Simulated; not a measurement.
**Simulated STM of 1T-CdClI, 2 layers, AB**

What would an STM show on 1T-CdClI, 2 layers, AB at several biases?

Method: plane-wave DFT, PBE-D4, built-in PAW, in the first sound run; inputs show where later runs differ.

### 1. Set-up

The cell holds 6 atoms: 2 I, 2 Cd and 2 Cl. Cell: a = 4.120 Å, b = 4.120 Å, c = 46.759 Å, α = 90.0°, β = 90.0°, γ = 120.0°. Vacuum lies along c.

### 2. Relaxation

The starting cell is a guess, so the in-plane lattice and the atoms are relaxed first, with the slab cut off from its images along the normal.

The input, input.yaml:

```yaml
crystal:
  lattice:
    - [4.12, 0.0, 0.0]
    - [-2.06, 3.5680246636, 0.0]
    - [0.0, 0.0, 46.7588025822]
  atoms:
    - { symbol: I, position: [0.6666666667, 0.3333333333, 0.4159644586] }
    - { symbol: Cd, position: [0.0, 0.0, 0.4466533133] }
    - { symbol: Cl, position: [0.3333333333, 0.6666666667, 0.465781844] }
    - { symbol: I, position: [0.0, 0.0, 0.534218156] }
    - { symbol: Cd, position: [0.3333333333, 0.6666666667, 0.5649070107] }
    - { symbol: Cl, position: [0.6666666667, 0.3333333333, 0.5840355414] }
  periodic: [true, true, false]
kpoints:
  mp_grid: { grid: [8, 8, 1] }
hamiltonian:
  xc: pbe
  dispersion: d4
scf:
  occupations: { method: fermi_dirac, width: 0.05 }
  convergence: { dr2_threshold: 1.0e-09 }
relax:
  f_tol: 0.015
  max_steps: 90
  cell: {}
output:
  write_potential: true
  write_density: true
  volumetric_format: npy
```

Launch:

```
$ dft run input.yaml --threads 4 --pin off --max-ram 6144MiB --backend cpu --events-out ev --progress --plain --runs-dir out
```

Then come: band densities for the images; another functional: hamiltonian.xc = "r2scan"; another functional: hamiltonian.xc = "rpbe"; another functional: hamiltonian.xc = "hse06"; varying the input; the same run with other settings: crystal.symmetry = {"detect": false}. Settings of the main run: cutoff 420 eV, 18×18×1 k-mesh, smearing width 0.05 eV, surface 1T-CdClI, 2 layers, AB, biases (-1, -1.5, -2.5, 1, 1.5, 2.5) V, heights (3, 4.5) Å.

**Question.** What will these runs give for the filled states, sample bias -2.5 V, setpoint the mean density at 3 Å; and empty states, sample bias +1 V, setpoint the mean density at 4.5 Å?

The bright spots lie over Cl in the filled states and over Cl in the empty states, with corrugations from 0.035 to 0.68 Å. Between 3 and 5 Å the density falls as exp(−2κz) with κ from 1.01 to 1.52 Å⁻¹, so the current drops by a factor of 7.6 to 21 per ångström. Biases count from the Fermi level of the run, which lies in the gap, so windows that don't reach a band edge give no image.

- ionisation energy, upper face: 6.53 eV
- filled states, sample bias -1.5 V, setpoint the mean density at 3 Å: corrugation 0.24 Å, highest over Cl
- filled states, sample bias -1.5 V, setpoint the mean density at 4.5 Å: corrugation 0.072 Å, highest over Cl
- filled states, sample bias -2.5 V, setpoint the mean density at 3 Å: corrugation 0.68 Å, highest over Cl
- filled states, sample bias -2.5 V, setpoint the mean density at 4.5 Å: corrugation 0.31 Å, highest over Cl
- empty states, sample bias +1 V, setpoint the mean density at 3 Å: corrugation 0.13 Å, highest over Cl
- empty states, sample bias +1 V, setpoint the mean density at 4.5 Å: corrugation 0.035 Å, highest over Cl
- empty states, sample bias +1.5 V, setpoint the mean density at 3 Å: corrugation 0.14 Å, highest over Cl
- empty states, sample bias +2.5 V, setpoint the mean density at 3 Å: corrugation 0.18 Å, highest over Cl
- empty states, sample bias +2.5 V, setpoint the mean density at 4.5 Å: corrugation 0.082 Å, highest over Cl

The Tersoff-Hamann model takes an s-wave tip and leaves out forces between tip and sample. Spin-orbit coupling is left out, which matters for the bands of elements this heavy.

Wall times in the study that this comes from, which may hold more runs than are used here (CdICl, 6 atoms), all on 4 threads of Arm Neoverse N1, shared host:

| run | level | k-mesh | cutoff | wall time |
| --- | --- | --- | --- | --- |
| cell relaxation | PBE-D4 | 8×8×1 | 420 eV | 2.1 min |
| SCF and DOS | PBE-D4 | 18×18×1 | 420 eV | 46 s |
| SCF | r2SCAN | 18×18×1 | 500 eV | 2.1 min |
| SCF | RPBE | 18×18×1 | 420 eV | 42 s |
| SCF | HSE06 | 8×8×1 | 420 eV | 4.9 min |
| SCF (altered settings) | PBE-D4 | 4×4×1 | 420 eV | 5.2 s |
| SCF (altered settings) | PBE-D4 | 18×18×1 | 420 eV | 3.1 min |

[Logs are printed without paths, hosts, clocks, repeated set-up lines and the standing remarks that a program may print on its own settings, such as how far it seeks lower states.]

[Hosts, paths, dates, database ids (printed as entryN), source tags and the programs' standing remarks are cut or masked in the printed files.]
